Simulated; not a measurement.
# 1 ML Fe on Cu(001), 3 substrate layers: which magnetic order is lowest

Aim: find out whether 1 ML Fe on Cu(001), 3 substrate layers carries moments, and which collinear order costs least.

Method: r²SCAN; plane-wave spin-polarised DFT, collinear, PAW, relaxation of atoms; PAW set soft_1.

Most raw output is cut from this account.

### 1. Starting point

The cell holds 4 atoms: 3 Cu and 1 Fe. Cell: a = 2.556 Å, b = 2.556 Å, c = 19.397 Å, α = 90.0°, β = 90.0°, γ = 90.0°. pseudomorphic film on a typed substrate lattice, hard-sphere layer spacings, unrelaxed, 14 A of vacuum. Vacuum lies along c.

### 2. A first, coarse relaxation

The atoms that the input leaves free are moved downhill until their forces fall under the threshold; the cell stays fixed.

Input file input.yaml:

```yaml
crystal:
  lattice:
    - [2.556191, 0.0, 0.0]
    - [0.0, 2.556191, 0.0]
    - [0.0, 0.0, 19.396817]
  atoms:
    - { symbol: Cu, position: [0.0, 0.0, 0.360884] }
    - { symbol: Cu, position: [0.5, 0.5, 0.454069] }
    - { symbol: Cu, position: [0.0, 0.0, 0.547255] }
    - { symbol: Fe, position: [0.5, 0.5, 0.639116], spin: 2.8 }
magnetization:
  spin_polarized: true
kpoints:
  mp_grid: { grid: [10, 10, 1] }
hamiltonian:
  xc: r2scan
  pseudopotentials: { kind: paw, paw: { folder: soft_1 } }
scf:
  occupations: { method: fermi_dirac, width: 0.1 }
  lower_state_search: "off"
relax:
  adjacent_minimum: "off"
  f_tol: 0.05
  max_steps: 40
```

Run with:

```sh
> dft run input.yaml --threads 4 --pin off --max-ram 8192MiB --backend cpu --events-out ev --progress --plain --runs-dir out
```

It took 57 s on 4 threads of Arm Neoverse V1, shared host; peak memory 0.76 GiB.

The steps of the relaxation:

```csv
step,energy less that of the first step (eV),largest force component (eV/Å)
1,0.0000,0.3741
2,-0.0145,0.2395
3,-0.0234,0.0195
4,-0.0234,0.0192
```

The run keeps the 8 symmetry operations that it works with, so distortions that break them were not tested.

The atoms that moved most (Å):

```csv
atom,dx,dy,dz,length
Cu1,0.000,0.000,0.074,0.074
Cu3,0.000,0.000,-0.045,0.045
Cu2,0.000,0.000,-0.026,0.026
```

Final coordinates:

```xyz
4
Lattice="2.5562 0.0000 0.0000 0.0000 2.5562 0.0000 0.0000 0.0000 19.3968" Properties=species:S:1:pos:R:3
Cu    0.0000    0.0000    7.0742
Cu    1.2781    1.2781    8.7818
Cu    0.0000    0.0000   10.5704
Fe    1.2781    1.2781   12.3929
```

The relaxation ends 5.8 meV an atom lower, with a largest force component of 0.019 eV/Å.

### 3. Relaxation

The relaxation goes on from the geometry reached so far.

input.yaml, the sections that differ from step 2:

```yaml
crystal:
  lattice:
    - [2.556191, 0.0, 0.0]
    - [0.0, 2.556191, 0.0]
    - [0.0, 0.0, 19.396817]
  atoms:
    - { symbol: Cu, position: [0.0, 0.0, 0.36471103] }
    - { symbol: Cu, position: [0.5, 0.5, 0.45274286] }
    - { symbol: Cu, position: [0.0, 0.0, 0.54495488] }
    - { symbol: Fe, position: [0.5, 0.5, 0.63891523], spin: 2.8 }
kpoints:
  mp_grid: { grid: [14, 14, 1] }
relax:
  adjacent_minimum: "off"
  f_tol: 0.01
  max_steps: 60
# magnetization, hamiltonian, scf: as in step 2
```

It took 73 s on 4 threads; peak memory 0.87 GiB; 4.8 min of CPU time.

No atom moved by 0.005 Å in the relaxation.

### 4. Run 1 (ferro +)

A self-consistent run from these starting moments shows which magnetic state they lead to.

All moments start parallel, the simplest order.

input.yaml, the sections that differ from step 3:

```yaml
crystal:
  lattice:
    - [2.556191, 0.0, 0.0]
    - [0.0, 2.556191, 0.0]
    - [0.0, 0.0, 19.396817]
  atoms:
    - { symbol: Cu, position: [0.0, 0.0, 0.3646487] }
    - { symbol: Cu, position: [0.5, 0.5, 0.45287663] }
    - { symbol: Cu, position: [0.0, 0.0, 0.5448985] }
    - { symbol: Fe, position: [0.5, 0.5, 0.63890017], spin: 2.8 }
checkpoint:
  write: ground.run
  compress: false
  write_wavefunctions: false
  write_every: 100000
# magnetization, kpoints, hamiltonian, scf: as in step 3
# relax: removed
```

Elapsed: 41 s, on 4 threads; peak memory 0.84 GiB.

Site moment by atom:

```csv
atom,site moment (μB)
Cu1,-0.01
Cu2,-0.02
Cu3,0.02
Fe4,3.10
```

The run ends ferromagnetic, with moments up to 3.10 μB.

### 5. Order 2, typed as antiferro q=(1/2,1/2,0) +−

Wavevectors q are in fractions of the reciprocal vectors of the first cell as typed.

Opposed moments come next; the k mesh has the same density, so that energies compare.

This order needs a doubled cell of 8 atoms.

input.yaml, the sections that differ from step 4:

```yaml
crystal:
  lattice:
    - [5.112382, 0.0, 0.0]
    - [2.556191, 2.556191, 0.0]
    - [0.0, 0.0, 19.396817]
  atoms:
    - { symbol: Cu, position: [0.0, 0.0, 0.3646487] }
    - { symbol: Cu, position: [0.5, 0.0, 0.3646487] }
    - { symbol: Cu, position: [0.0, 0.5, 0.45287663] }
    - { symbol: Cu, position: [0.5, 0.5, 0.45287663] }
    - { symbol: Cu, position: [0.0, 0.0, 0.5448985] }
    - { symbol: Cu, position: [0.5, 0.0, 0.5448985] }
    - { symbol: Fe, position: [0.0, 0.5, 0.63890017], spin: 2.8 }
    - { symbol: Fe, position: [0.5, 0.5, 0.63890017], spin: -2.8 }
kpoints:
  mp_grid: { grid: [7, 14, 1] }
output:
  write_density: true
  write_potential: true
  elf: true
  volumetric_format: npy
# magnetization, hamiltonian, scf, checkpoint: as in step 4
```

Run time: 74 s. Hardware: 4 threads; peak memory 2.1 GiB; 4.8 min of CPU time.

Site moment by atom:

```csv
atom,site moment (μB)
Cu1,0.00
Cu2,0.00
Cu3,0.02
Cu4,-0.02
Cu5,0.00
Cu6,0.00
Fe7,3.12
Fe8,-3.12
```

The run ends antiferromagnetic, with moments up to 3.12 μB, 82.5 meV an atom above the first run in free energy.

### 6. Order 3, typed as antiferro q=(0,1/2,0) +−

This order needs a doubled cell of 8 atoms.

This run holds the same structure in another cell (a 5.112 → 2.556 Å, b 3.615 → 5.112 Å, γ 45.0 → 90.0°).

input.yaml, the sections that differ from step 5:

```yaml
crystal:
  lattice:
    - [2.556191, 0.0, 0.0]
    - [0.0, 5.112382, 0.0]
    - [0.0, 0.0, 19.396817]
  atoms:
    - { symbol: Cu, position: [0.0, 0.0, 0.3646487] }
    - { symbol: Cu, position: [0.0, 0.5, 0.3646487] }
    - { symbol: Cu, position: [0.5, 0.25, 0.45287663] }
    - { symbol: Cu, position: [0.5, 0.75, 0.45287663] }
    - { symbol: Cu, position: [0.0, 0.0, 0.5448985] }
    - { symbol: Cu, position: [0.0, 0.5, 0.5448985] }
    - { symbol: Fe, position: [0.5, 0.25, 0.63890017], spin: 2.8 }
    - { symbol: Fe, position: [0.5, 0.75, 0.63890017], spin: -2.8 }
kpoints:
  mp_grid: { grid: [14, 7, 1] }
# magnetization, hamiltonian, scf, checkpoint: as in step 5
# output: removed
```

Run time: 1.8 min. Hardware: 4 threads; peak memory 1.9 GiB.

Site moment by atom:

```csv
atom,site moment (μB)
Cu1,0.00
Cu2,0.00
Cu3,0.00
Cu4,0.00
Cu5,0.00
Cu6,0.00
Fe7,3.09
Fe8,-3.09
```

The run ends antiferromagnetic, with moments up to 3.09 μB, 60.1 meV an atom above the first run in free energy.

### 7. The states side by side

Lowest of the starts tried; no proof of the ground state. Ranking, by row:

```csv
typed order,final state,order kept,energy over the lowest (meV an atom),energy (meV a magnetic atom),largest moment (μB),net moment (μB a cell),atoms
ferro +,ferromagnetic,yes,0,0,3.102,2.945,4
"antiferro q=(0,1/2,0) +-",antiferromagnetic,yes,60.08,240.3,3.09,0,8
"antiferro q=(1/2,1/2,0) +-",antiferromagnetic,yes,82.52,330.1,3.117,0,8
```

### 8. Check by the couplings

Couplings from a run on the lowest state (constrained moments), for some of the shells:

```csv
pair,distance (Å),mean J (meV),range within the shell (meV)
Fe–Fe,2.56,36.3,0
Fe–Fe,3.62,10.2,0
Fe–Fe,5.11,-4.52,0
Fe–Fe,5.72,-1.53,0
Fe–Fe,7.23,0.952,0
Fe–Fe,7.67,1.30,0
```

With E = −Σ J e·e over ordered pairs, summed pair by pair out to 8.08 Å, the orders cost (meV a magnetic atom):

```csv
typed order,self-consistent,from the couplings
ferro +,0.0,0.0
"antiferro q=(0,1/2,0) +-",240.3,206.2
"antiferro q=(1/2,1/2,0) +-",330.1,276.5
```

### 9. Results

```yaml
lowest_state_found: ferromagnetic (typed ferro +)
largest_site_moment_in_that_state: 3.10 μB
net_moment_a_cell_in_that_state: 2.94 μB
next_state: antiferromagnetic, 240 meV a magnetic atom higher
```

In words: Of the runs that finished, the ferromagnetic state from the start «ferro +» lies lowest, with moments up to 3.10 μB, 240 meV a magnetic atom below the next, an antiferromagnetic state. The moments on Fe change by no more than 1 % between the orders, so they keep their size. The couplings rank the orders as the self-consistent runs do; the largest miss is 53.6 meV, on an order at 330 meV.

Caveats: Only free energies at a smearing of 0.1 eV are compared; with states at the Fermi level the differences shift at zero width. Only the starts of this study were tried, which is no proof of the ground state: further patterns and wavevectors are not in the ranking. The program's own search for lower states was off in the run that this rests on.

[Logs and program files are shortened in this print: banners, set-up blocks, solver, clock and traceback lines can be left out without a mark of their own.]

[Logs are printed without paths, hosts, clocks, repeated set-up lines and the standing remarks that a program may print on its own settings, such as how far it seeks lower states.]

[Hosts, paths, dates, database ids (printed as entryN), source tags and the programs' standing remarks are cut or masked in the printed files.]

[Where a cell is said to come from a database of computed structures, the database is the Materials Project.]
